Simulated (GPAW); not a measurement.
# Core-hole calculation of the O K edge in PNO (Cc)

Aim: the near-edge shape at the O K edge of PNO (Cc), and what the core hole does to it.

Main program and level: GPAW 26.7.0; X-ray absorption from dipole matrix elements to empty bands, plane-wave PAW LDA.

This is a report of a sequence of runs, with most program output left out.

**1. The starting structure**

It takes space group Cc (No. 9, monoclinic). The conventional cell has a = 6.556 Å, b = 6.572 Å, c = 4.620 Å, α = 90.00°, β = 130.96°, γ = 90.00°. Nearest to P lie 2 N at 1.55 Å and 2 O at 1.60 Å. O has 2 P at 1.60 Å nearest. Nearest to N lie 2 P at 1.55 Å. Farther neighbours and most contacts between anions are not listed.

**2. The field without a hole**

A plain self-consistent run shows whether there is a gap, which decides the set-up of the core-hole run.

The input, scf.py:

```python
import numpy as np
from ase import Atoms
from ase.parallel import parprint, paropen
from gpaw import GPAW, PW, FermiDirac, Mixer, MixerDif, setup_paths
from gpaw.test import gen
setup_paths.insert(0, '.')
gen('O', name='nch1s', xcname='LDA', corehole=(1, 0, 0), write_xml=True)
from gpaw.mpi import world
world.barrier()

atoms = Atoms('P2O2N2',
    cell=[[3.27800225, -3.28611338, 0],
     [3.27800225, 3.28611338, 0],
     [-3.02855186, 0, 3.48886595]],
    scaled_positions=[[0.2695904, 0.98968608, 0.49983291],
     [0.98968608, 0.2695904, 0.99983291],
     [0.11691039, 0.99922248, 0.74979978],
     [0.99922248, 0.11691039, 0.24979978],
     [0.25713527, 0.61745538, 0.25036731],
     [0.61745538, 0.25713527, 0.75036731]],
    pbc=True)
atoms.calc = calc = GPAW(legacy_gpaw=True, mode=PW(500), xc='LDA', setups={2: 'nch1s'},
    kpts={'size': (6, 6, 7), 'gamma': True}, occupations=FermiDirac(0.05),
    charge=0, mixer=Mixer(0.1, 5, 50), maxiter=150,
    convergence={'density': 0.0001}, txt='scf.txt')
energy = atoms.get_potential_energy() + calc.get_reference_energy()
ef = calc.get_fermi_level()
out = dict(energy=energy, fermi=ef, forces=atoms.get_forces().tolist())
parprint(f'all-electron energy {energy:.4f} eV, Fermi level {ef:.4f} eV')
ev = np.array([[calc.get_eigenvalues(k, s) for k in range(len(calc.get_ibz_k_points()))] for s in range(calc.get_number_of_spins())])
out['homo'], out['lumo'], out['counts'] = ev[ev < ef].max(), ev[ev > ef].min(), sorted(set((ev < ef).sum((0, 2)).tolist()))
out['filled'] = (ev[:, 0] < ef).sum(1).tolist()
import json
with paropen('out.json', 'w') as f:
    json.dump(out, f)
```

Launch:

```sh
$ OMP_NUM_THREADS=1 mpirun -n 4 gpaw python scf.py
```

The job ended after 30 s (4 MPI ranks of Arm Neoverse V2, shared host; peak memory 0.23 GiB).

The mesh shows a gap of 4.98 eV, so the hole is first treated in a charged cell, without the excited electron.

**3. Spectrum without a core hole, O atom 3**

Without a hole the spectrum is the empty density of states of the right symmetry on the absorber, weighted by matrix elements. It needs only the small cell and serves as the baseline. The data set with a hole of occupation 0 only carries the core orbital.

The absorber has 2 P at 1.60 Å (bent, 135°, site symmetry 1).

The input, xas.py:

```python
import numpy as np
from ase import Atoms
from ase.parallel import parprint, paropen
from gpaw import GPAW, PW, FermiDirac, Mixer, MixerDif, setup_paths
from gpaw.test import gen
setup_paths.insert(0, '.')
gen('O', name='nch1s', xcname='LDA', corehole=(1, 0, 0), write_xml=True)
from gpaw.mpi import world
world.barrier()

atoms = Atoms('P2O2N2',
    cell=[[3.27800225, -3.28611338, 0],
     [3.27800225, 3.28611338, 0],
     [-3.02855186, 0, 3.48886595]],
    scaled_positions=[[0.2695904, 0.98968608, 0.49983291],
     [0.98968608, 0.2695904, 0.99983291],
     [0.11691039, 0.99922248, 0.74979978],
     [0.99922248, 0.11691039, 0.24979978],
     [0.25713527, 0.61745538, 0.25036731],
     [0.61745538, 0.25713527, 0.75036731]],
    pbc=True)
atoms.calc = calc = GPAW(legacy_gpaw=True, mode=PW(500), xc='LDA', setups={2: 'nch1s'},
    kpts={'size': (6, 6, 7), 'gamma': True}, occupations=FermiDirac(0.02),
    charge=0, mixer=Mixer(0.1, 5, 50), maxiter=150,
    convergence={'density': 0.0001}, txt='scf.txt')
energy = atoms.get_potential_energy() + calc.get_reference_energy()
ef = calc.get_fermi_level()
out = dict(energy=energy, fermi=ef, forces=atoms.get_forces().tolist())
parprint(f'all-electron energy {energy:.4f} eV, Fermi level {ef:.4f} eV')
ev = np.array([[calc.get_eigenvalues(k, s) for k in range(len(calc.get_ibz_k_points()))] for s in range(calc.get_number_of_spins())])
out['homo'], out['lumo'], out['counts'] = ev[ev < ef].max(), ev[ev > ef].min(), sorted(set((ev < ef).sum((0, 2)).tolist()))
out['filled'] = (ev[:, 0] < ef).sum(1).tolist()

from ase.units import Ha
from gpaw.xas import dipole_matrix_elements
nb = int(calc.get_number_of_electrons() / 2) + 48
top, nb = nb, nb + 8 + nb // 12
nscf = calc.fixed_density(kpts={'size': (4, 4, 4), 'gamma': True}, nbands=nb,
    convergence={'bands': top, 'eigenstates': 1e-5}, maxiter=60, txt='nscf.txt')
cell = atoms.cell.array
ops = [cell.T @ U.T @ np.linalg.inv(cell.T) for U in nscf.wfs.kd.symmetry.op_scc]
filled = [16]  # bands filled in the ground state, by spin
E = np.arange(-25, 34, 0.1)
fwhm = np.interp(E, [4, 25], [0.9, 3.5])
Y, X, zero, highest = 0, 0, 1e9, 1e9
for spin in range(nscf.get_number_of_spins()):
    wfs = nscf.wfs
    A = dipole_matrix_elements(wfs.setups[2])
    eps = np.zeros((wfs.kd.nibzkpts, nb))
    d = np.zeros((3, A.shape[1], wfs.kd.nibzkpts, nb), complex)
    for kpt in wfs.kpt_u:
        if kpt.s == spin and 2 in kpt.P_ani:
            eps[kpt.k] = kpt.eps_n * Ha
            d[:, :, kpt.k] = (kpt.weight * wfs.nspins / 2) ** 0.5 * np.inner(A, kpt.P_ani[2])
    world.sum(eps)
    world.sum(d)
    T = np.einsum('amkn,bmkn->abkn', d, d.conj()).real
    T = sum(np.einsum('ai,ijkn,bj->abkn', R, T, R) for R in ops) / len(ops)
    empty = np.ones_like(eps, bool) & (np.arange(nb) >= filled[spin])
    zero, highest = min(zero, eps[empty].min()), min(highest, eps[:, top - 1].min())
    lines = [(eps, T, empty)] if spin == 0 else lines + [(eps, T, empty)]
for eps, T, empty in lines:
    f = np.einsum('aakn->akn', T).reshape(3, -1)
    x = eps.ravel() - zero
    w = np.interp(x, E, fwhm) / 2.35482
    g = np.exp(-0.5 * ((E[:, None] - x) / w) ** 2) / (w * (2 * np.pi) ** 0.5)
    Y = Y + (f * empty.ravel()) @ g.T
    X = X + (f * ~empty.ravel()) @ g.T
out.update(E=E.round(2).tolist(), xas=Y.tolist(), xes=X.tolist(), zero=zero, valid=highest - zero, nk=len(eps), nb=nb)
for i in range(0, len(E), 10):
    parprint(f'{E[i]:7.2f}', *(f'{v:10.3e}' for v in Y[:, i]))
import json
with paropen('out.json', 'w') as f:
    json.dump(out, f)
```

Launch:

```sh
$ OMP_NUM_THREADS=1 mpirun -n 4 gpaw python xas.py
```

Run time: 48 s. Hardware: 4 MPI ranks; peak memory 0.29 GiB; 3.2 min of CPU time.

The O K spectrum, O atom 3, no core hole (energy from the lowest empty level; intensity scaled to a mean of 1 over the first 20 eV; polarised curves are means over the symmetry-equivalent atoms):

| E (eV) | isotropic | ε ∥ x | ε ∥ y | ε ∥ z |
| --- | --- | --- | --- | --- |
| -2.0 | 0.00 | 0.00 | 0.00 | 0.00 |
| -1.4 | 0.00 | 0.00 | 0.00 | 0.00 |
| -0.8 | 0.00 | 0.00 | 0.00 | 0.00 |
| -0.2 | 0.05 | 0.10 | 0.05 | 0.01 |
| 0.4 | 0.34 | 0.52 | 0.37 | 0.14 |
| 1.0 | 0.67 | 0.77 | 0.82 | 0.42 |
| 1.6 | 0.85 | 0.77 | 1.14 | 0.63 |
| 2.2 | 1.03 | 0.98 | 1.50 | 0.62 |
| 2.8 | 1.30 | 1.24 | 1.66 | 0.98 |
| 3.4 | 1.32 | 1.33 | 1.41 | 1.22 |
| 4.0 | 1.34 | 1.30 | 1.35 | 1.38 |
| 4.6 | 1.74 | 1.47 | 1.48 | 2.27 |
| 5.2 | 1.80 | 1.51 | 1.45 | 2.45 |
| 5.8 | 1.87 | 1.78 | 1.67 | 2.15 |
| 6.4 | 2.01 | 2.13 | 1.94 | 1.96 |
| 7.0 | 1.94 | 2.11 | 2.04 | 1.66 |
| 7.6 | 1.73 | 1.89 | 2.01 | 1.29 |
| 8.2 | 1.30 | 1.47 | 1.52 | 0.93 |
| 8.8 | 0.97 | 1.11 | 1.03 | 0.77 |
| 9.4 | 0.84 | 0.95 | 0.82 | 0.76 |
| 10.0 | 0.79 | 0.85 | 0.71 | 0.82 |
| 10.6 | 0.79 | 0.78 | 0.63 | 0.96 |
| 11.2 | 0.83 | 0.74 | 0.60 | 1.17 |
| 11.8 | 0.87 | 0.71 | 0.61 | 1.28 |
| 12.4 | 0.85 | 0.68 | 0.67 | 1.19 |
| 13.0 | 0.82 | 0.69 | 0.75 | 1.01 |
| 13.6 | 0.77 | 0.70 | 0.78 | 0.84 |
| 14.2 | 0.71 | 0.67 | 0.74 | 0.71 |
| 14.8 | 0.67 | 0.65 | 0.71 | 0.63 |
| 15.4 | 0.65 | 0.65 | 0.71 | 0.60 |
| 16.0 | 0.63 | 0.64 | 0.69 | 0.58 |
| 16.6 | 0.60 | 0.61 | 0.65 | 0.54 |
| 17.2 | 0.58 | 0.60 | 0.63 | 0.51 |
| 17.8 | 0.58 | 0.59 | 0.63 | 0.51 |
| 18.4 | 0.60 | 0.60 | 0.66 | 0.53 |
| 19.0 | 0.63 | 0.63 | 0.70 | 0.57 |
| 19.6 | 0.67 | 0.65 | 0.74 | 0.62 |
| 20.2 | 0.71 | 0.69 | 0.78 | 0.65 |
| 20.8 | 0.74 | 0.73 | 0.80 | 0.68 |
| 21.4 | 0.76 | 0.76 | 0.81 | 0.71 |
| 22.0 | 0.77 | 0.78 | 0.80 | 0.73 |
| 22.6 | 0.77 | 0.78 | 0.78 | 0.74 |
| 23.2 | 0.75 | 0.76 | 0.75 | 0.75 |
| 23.8 | 0.72 | 0.72 | 0.70 | 0.73 |
| 24.4 | 0.68 | 0.68 | 0.66 | 0.70 |
| 25.0 | 0.64 | 0.64 | 0.63 | 0.66 |
| 25.6 | 0.61 | 0.61 | 0.62 | 0.61 |
| 26.2 | 0.60 | 0.59 | 0.63 | 0.57 |
| 26.8 | 0.59 | 0.59 | 0.65 | 0.53 |
| 27.4 | 0.59 | 0.59 | 0.68 | 0.51 |
| 28.0 | 0.60 | 0.59 | 0.70 | 0.50 |
| 28.6 | 0.59 | 0.58 | 0.69 | 0.50 |
| 29.2 | 0.58 | 0.57 | 0.67 | 0.49 |

Main maxima below 24 eV (height): 3.1 eV (1.37), 6.5 eV (2.01), 11.8 eV (0.87) and 22.2 eV (0.77). A K edge sees empty p states on the absorber.

The same matrix elements for filled bands give the O K emission of O atom 3 (ground-state approximation; energy from the lowest empty level, largest value 1):

| E (eV) | emission |
| --- | --- |
| -24.00 | 0.00 |
| -23.25 | 0.00 |
| -22.50 | 0.01 |
| -21.75 | 0.01 |
| -21.00 | 0.01 |
| -20.25 | 0.01 |
| -19.50 | 0.00 |
| -18.75 | 0.01 |
| -18.00 | 0.03 |
| -17.25 | 0.07 |
| -16.50 | 0.12 |
| -15.75 | 0.08 |
| -15.00 | 0.14 |
| -14.25 | 0.22 |
| -13.50 | 0.27 |
| -12.75 | 0.24 |
| -12.00 | 0.08 |
| -11.25 | 0.01 |
| -10.50 | 0.27 |
| -9.75 | 0.68 |
| -9.00 | 1.00 |
| -8.25 | 0.57 |
| -7.50 | 0.22 |
| -6.75 | 0.26 |
| -6.00 | 0.25 |
| -5.25 | 0.11 |
| -4.50 | 0.00 |
| -3.75 | 0.00 |
| -3.00 | 0.00 |
| -2.25 | 0.00 |
| -1.50 | 0.00 |
| -0.75 | 0.00 |
| 0.00 | 0.00 |
| 0.75 | 0.00 |
| 1.50 | 0.00 |
| 2.25 | 0.00 |
| 3.00 | 0.00 |

Emission maxima: -13.2 eV (0.29) and -9.0 eV (1.00).

**4. Supercell without a hole, the energy reference**

The photon energy needs a difference of total energies, so the cell and mesh of the coming hole run are first run without a hole.

The input, scf.py:

```python
import numpy as np
from ase import Atoms
from ase.parallel import parprint, paropen
from gpaw import GPAW, PW, FermiDirac, Mixer, MixerDif, setup_paths
from gpaw.test import gen
setup_paths.insert(0, '.')
gen('O', name='nch1s', xcname='LDA', corehole=(1, 0, 0), write_xml=True)
from gpaw.mpi import world
world.barrier()

atoms = Atoms('P8O8N8',
    cell=[[0, 6.57222676, 0],
     [-0.49890079, 0, -6.97773191],
     [-6.30655411, -3.28611338, 3.48886595]],
    scaled_positions=[[0.17018695, 0.56022265, 0.62027822],
     [0.92018695, 0.81022265, 0.12027821],
     [0.67018695, 0.06022265, 0.62027822],
     [0.42018695, 0.31022265, 0.12027821],
     [0.57509127, 0.43522265, 0.87027822],
     [0.32509127, 0.68522265, 0.37027822],
     [0.07509127, 0.93522265, 0.87027822],
     [0.82509127, 0.18522265, 0.37027822],
     [0.34957277, 0.53351684, 0.81683346],
     [0.09957277, 0.78351684, 0.31683345],
     [0.84957277, 0.03351684, 0.81683346],
     [0.59957277, 0.28351684, 0.31683345],
     [0.34226068, 0.65851684, 0.56683346],
     [0.09226068, 0.90851684, 0.06683345],
     [0.84226068, 0.15851684, 0.56683346],
     [0.59226068, 0.40851684, 0.06683345],
     [0.02410422, 0.71876051, 0.68788833],
     [0.77410422, 0.96876051, 0.18788833],
     [0.52410422, 0.21876051, 0.68788833],
     [0.27410422, 0.46876051, 0.18788833],
     [0.78878411, 0.59376051, 0.93788833],
     [0.53878411, 0.84376051, 0.43788833],
     [0.28878411, 0.09376051, 0.93788833],
     [0.03878411, 0.34376051, 0.43788833]],
    pbc=True)
atoms.calc = calc = GPAW(legacy_gpaw=True, mode=PW(500), xc='LDA', setups={8: 'nch1s'},
    kpts={'size': (2, 2, 2), 'gamma': True}, occupations=FermiDirac(0.02),
    charge=0, mixer=Mixer(0.1, 5, 50), maxiter=150,
    convergence={'density': 0.0001}, txt='scf.txt')
energy = atoms.get_potential_energy() + calc.get_reference_energy()
ef = calc.get_fermi_level()
out = dict(energy=energy, fermi=ef, forces=atoms.get_forces().tolist())
parprint(f'all-electron energy {energy:.4f} eV, Fermi level {ef:.4f} eV')
ev = np.array([[calc.get_eigenvalues(k, s) for k in range(len(calc.get_ibz_k_points()))] for s in range(calc.get_number_of_spins())])
out['homo'], out['lumo'], out['counts'] = ev[ev < ef].max(), ev[ev > ef].min(), sorted(set((ev < ef).sum((0, 2)).tolist()))
out['filled'] = (ev[:, 0] < ef).sum(1).tolist()
import json
with paropen('out.json', 'w') as f:
    json.dump(out, f)
```

Launch:

```sh
$ OMP_NUM_THREADS=1 mpirun -n 4 gpaw python scf.py
```

Elapsed: 54 s, on 4 MPI ranks; peak memory 0.38 GiB.

Reference energy: -102359.728 eV with the cores included.

**5. Spectrum with FCH, O atom 3**

The holes are 6.6 Å apart. In GPAW the data set carries the hole's charge, so charge=0 means a charged cell and charge=-1 a neutral one. The excited electron is left out and a uniform background balances the charge. After the field has converged, empty bands are computed with the density fixed and the dipole matrix elements are summed.

The input, xas.py:

```python
import numpy as np
from ase import Atoms
from ase.parallel import parprint, paropen
from gpaw import GPAW, PW, FermiDirac, Mixer, MixerDif, setup_paths
from gpaw.test import gen
setup_paths.insert(0, '.')
gen('O', name='fch1s', xcname='LDA', corehole=(1, 0, 1), write_xml=True)
from gpaw.mpi import world
world.barrier()

atoms = Atoms('P8O8N8',
    cell=[[0, 6.57222676, 0],
     [-0.49890079, 0, -6.97773191],
     [-6.30655411, -3.28611338, 3.48886595]],
    scaled_positions=[[0.17018695, 0.56022265, 0.62027822],
     [0.92018695, 0.81022265, 0.12027821],
     [0.67018695, 0.06022265, 0.62027822],
     [0.42018695, 0.31022265, 0.12027821],
     [0.57509127, 0.43522265, 0.87027822],
     [0.32509127, 0.68522265, 0.37027822],
     [0.07509127, 0.93522265, 0.87027822],
     [0.82509127, 0.18522265, 0.37027822],
     [0.34957277, 0.53351684, 0.81683346],
     [0.09957277, 0.78351684, 0.31683345],
     [0.84957277, 0.03351684, 0.81683346],
     [0.59957277, 0.28351684, 0.31683345],
     [0.34226068, 0.65851684, 0.56683346],
     [0.09226068, 0.90851684, 0.06683345],
     [0.84226068, 0.15851684, 0.56683346],
     [0.59226068, 0.40851684, 0.06683345],
     [0.02410422, 0.71876051, 0.68788833],
     [0.77410422, 0.96876051, 0.18788833],
     [0.52410422, 0.21876051, 0.68788833],
     [0.27410422, 0.46876051, 0.18788833],
     [0.78878411, 0.59376051, 0.93788833],
     [0.53878411, 0.84376051, 0.43788833],
     [0.28878411, 0.09376051, 0.93788833],
     [0.03878411, 0.34376051, 0.43788833]],
    pbc=True)
atoms.calc = calc = GPAW(legacy_gpaw=True, mode=PW(500), xc='LDA', setups={8: 'fch1s'},
    kpts={'size': (2, 2, 2), 'gamma': True}, occupations=FermiDirac(0.02),
    charge=0, mixer=Mixer(0.1, 5, 50), maxiter=150,
    convergence={'density': 0.0001}, txt='scf.txt')
energy = atoms.get_potential_energy() + calc.get_reference_energy()
ef = calc.get_fermi_level()
out = dict(energy=energy, fermi=ef, forces=atoms.get_forces().tolist())
parprint(f'all-electron energy {energy:.4f} eV, Fermi level {ef:.4f} eV')
ev = np.array([[calc.get_eigenvalues(k, s) for k in range(len(calc.get_ibz_k_points()))] for s in range(calc.get_number_of_spins())])
out['homo'], out['lumo'], out['counts'] = ev[ev < ef].max(), ev[ev > ef].min(), sorted(set((ev < ef).sum((0, 2)).tolist()))
out['filled'] = (ev[:, 0] < ef).sum(1).tolist()

from ase.units import Ha
from gpaw.xas import dipole_matrix_elements
nb = int(calc.get_number_of_electrons() / 2) + 181
top, nb = nb, nb + 8 + nb // 12
nscf = calc.fixed_density(kpts={'size': (3, 3, 3), 'gamma': True}, nbands=nb,
    convergence={'bands': top, 'eigenstates': 1e-5}, maxiter=60, txt='nscf.txt')
cell = atoms.cell.array
ops = [cell.T @ U.T @ np.linalg.inv(cell.T) for U in nscf.wfs.kd.symmetry.op_scc]
filled = [64]  # bands filled in the ground state, by spin
E = np.arange(-6, 34, 0.1)
fwhm = np.interp(E, [4, 25], [0.9, 3.5])
Y, X, zero, highest = 0, 0, 1e9, 1e9
for spin in range(nscf.get_number_of_spins()):
    wfs = nscf.wfs
    A = dipole_matrix_elements(wfs.setups[8])
    eps = np.zeros((wfs.kd.nibzkpts, nb))
    d = np.zeros((3, A.shape[1], wfs.kd.nibzkpts, nb), complex)
    for kpt in wfs.kpt_u:
        if kpt.s == spin and 8 in kpt.P_ani:
            eps[kpt.k] = kpt.eps_n * Ha
            d[:, :, kpt.k] = (kpt.weight * wfs.nspins / 2) ** 0.5 * np.inner(A, kpt.P_ani[8])
    world.sum(eps)
    world.sum(d)
    T = np.einsum('amkn,bmkn->abkn', d, d.conj()).real
    T = sum(np.einsum('ai,ijkn,bj->abkn', R, T, R) for R in ops) / len(ops)
    empty = np.ones_like(eps, bool) & (np.arange(nb) >= filled[spin])
    zero, highest = min(zero, eps[empty].min()), min(highest, eps[:, top - 1].min())
    lines = [(eps, T, empty)] if spin == 0 else lines + [(eps, T, empty)]
for eps, T, empty in lines:
    f = np.einsum('aakn->akn', T).reshape(3, -1)
    x = eps.ravel() - zero
    w = np.interp(x, E, fwhm) / 2.35482
    g = np.exp(-0.5 * ((E[:, None] - x) / w) ** 2) / (w * (2 * np.pi) ** 0.5)
    Y = Y + (f * empty.ravel()) @ g.T
    X = X + (f * ~empty.ravel()) @ g.T
out.update(E=E.round(2).tolist(), xas=Y.tolist(), xes=X.tolist(), zero=zero, valid=highest - zero, nk=len(eps), nb=nb)
for i in range(0, len(E), 10):
    parprint(f'{E[i]:7.2f}', *(f'{v:10.3e}' for v in Y[:, i]))
import json
with paropen('out.json', 'w') as f:
    json.dump(out, f)
```

Launch:

```sh
$ OMP_NUM_THREADS=1 mpirun -n 4 gpaw python xas.py
```

Elapsed: 6.4 min, on 4 MPI ranks; peak memory 0.69 GiB.

The O K spectrum, O atom 3, full core hole (charged cell) (energy from the lowest empty level; intensity scaled to a mean of 1 over the first 20 eV; polarised curves are means over the symmetry-equivalent atoms):

| E (eV) | isotropic | ε ∥ x | ε ∥ y | ε ∥ z |
| --- | --- | --- | --- | --- |
| -2.0 | 0.00 | 0.00 | 0.00 | 0.00 |
| -1.4 | 0.00 | 0.00 | 0.00 | 0.00 |
| -0.8 | 0.02 | 0.05 | 0.02 | 0.00 |
| -0.2 | 0.42 | 0.86 | 0.37 | 0.02 |
| 0.4 | 1.08 | 1.56 | 1.37 | 0.31 |
| 1.0 | 2.09 | 1.32 | 3.24 | 1.71 |
| 1.6 | 2.41 | 2.06 | 2.81 | 2.36 |
| 2.2 | 2.16 | 2.07 | 2.60 | 1.81 |
| 2.8 | 2.26 | 2.30 | 2.12 | 2.37 |
| 3.4 | 1.95 | 1.81 | 1.37 | 2.68 |
| 4.0 | 1.72 | 1.57 | 1.22 | 2.37 |
| 4.6 | 1.75 | 1.51 | 1.39 | 2.37 |
| 5.2 | 1.49 | 1.47 | 1.34 | 1.66 |
| 5.8 | 1.15 | 1.38 | 1.12 | 0.95 |
| 6.4 | 1.10 | 1.34 | 1.17 | 0.78 |
| 7.0 | 1.04 | 1.14 | 1.21 | 0.76 |
| 7.6 | 0.85 | 0.89 | 1.03 | 0.63 |
| 8.2 | 0.69 | 0.76 | 0.78 | 0.53 |
| 8.8 | 0.60 | 0.64 | 0.58 | 0.56 |
| 9.4 | 0.55 | 0.55 | 0.49 | 0.62 |
| 10.0 | 0.55 | 0.51 | 0.46 | 0.69 |
| 10.6 | 0.58 | 0.49 | 0.44 | 0.80 |
| 11.2 | 0.62 | 0.50 | 0.45 | 0.91 |
| 11.8 | 0.65 | 0.53 | 0.50 | 0.91 |
| 12.4 | 0.64 | 0.56 | 0.57 | 0.78 |
| 13.0 | 0.61 | 0.57 | 0.63 | 0.64 |
| 13.6 | 0.60 | 0.59 | 0.66 | 0.56 |
| 14.2 | 0.60 | 0.59 | 0.66 | 0.53 |
| 14.8 | 0.59 | 0.58 | 0.66 | 0.52 |
| 15.4 | 0.58 | 0.57 | 0.67 | 0.51 |
| 16.0 | 0.57 | 0.56 | 0.67 | 0.48 |
| 16.6 | 0.55 | 0.56 | 0.64 | 0.45 |
| 17.2 | 0.55 | 0.57 | 0.62 | 0.45 |
| 17.8 | 0.56 | 0.59 | 0.64 | 0.47 |
| 18.4 | 0.60 | 0.62 | 0.67 | 0.51 |
| 19.0 | 0.65 | 0.65 | 0.72 | 0.57 |
| 19.6 | 0.68 | 0.68 | 0.74 | 0.63 |
| 20.2 | 0.71 | 0.70 | 0.75 | 0.67 |
| 20.8 | 0.72 | 0.72 | 0.75 | 0.69 |
| 21.4 | 0.71 | 0.72 | 0.74 | 0.69 |
| 22.0 | 0.70 | 0.71 | 0.71 | 0.68 |
| 22.6 | 0.68 | 0.68 | 0.68 | 0.67 |
| 23.2 | 0.65 | 0.65 | 0.64 | 0.66 |
| 23.8 | 0.61 | 0.61 | 0.60 | 0.63 |
| 24.4 | 0.58 | 0.57 | 0.57 | 0.60 |
| 25.0 | 0.55 | 0.54 | 0.55 | 0.56 |
| 25.6 | 0.53 | 0.53 | 0.55 | 0.52 |
| 26.2 | 0.53 | 0.53 | 0.57 | 0.49 |
| 26.8 | 0.53 | 0.53 | 0.59 | 0.47 |
| 27.4 | 0.54 | 0.54 | 0.62 | 0.46 |
| 28.0 | 0.55 | 0.55 | 0.63 | 0.47 |
| 28.6 | 0.55 | 0.55 | 0.63 | 0.47 |
| 29.2 | 0.55 | 0.56 | 0.62 | 0.48 |

Main maxima below 24 eV (height): 1.4 eV (2.53), 2.6 eV (2.30), 4.6 eV (1.75), 11.9 eV (0.65) and 21.0 eV (0.72). 

The hole costs E(hole) − E(ground) = 531.99 eV, and the lowest empty level of the hole cell on the spectrum's mesh lies at 7.39 eV, which puts the zero at 539.38 eV. One term is added: -8.83 eV, since the hole is spin-paired here and a spin-polarised one costs that much less in the free atom (computed apart). The photon energy is then 530.55 eV. The functional and the charged cell's background leave an error in such absolute values: in the free atom LDA prices this hole 4.1 eV below PBE (computed apart), and PBE is itself good to a few eV.

(Continued in part 2 of 2.)

[Logs are printed without paths, hosts, clocks, repeated set-up lines and the standing remarks that a program may print on its own settings, such as how far it seeks lower states.]

[Hosts, paths, dates, database ids (printed as entryN), source tags and the programs' standing remarks are cut or masked in the printed files.]

[Lists of maxima count a maximum above −3 eV only where it reaches 4 % of the highest in the window and stands out from its surroundings by 2 % of it (1.5 % where it reaches 55 %); shoulders and weaker maxima are passed over, and of the rest the first, up to two pre-edge ones and the few strongest are named.]
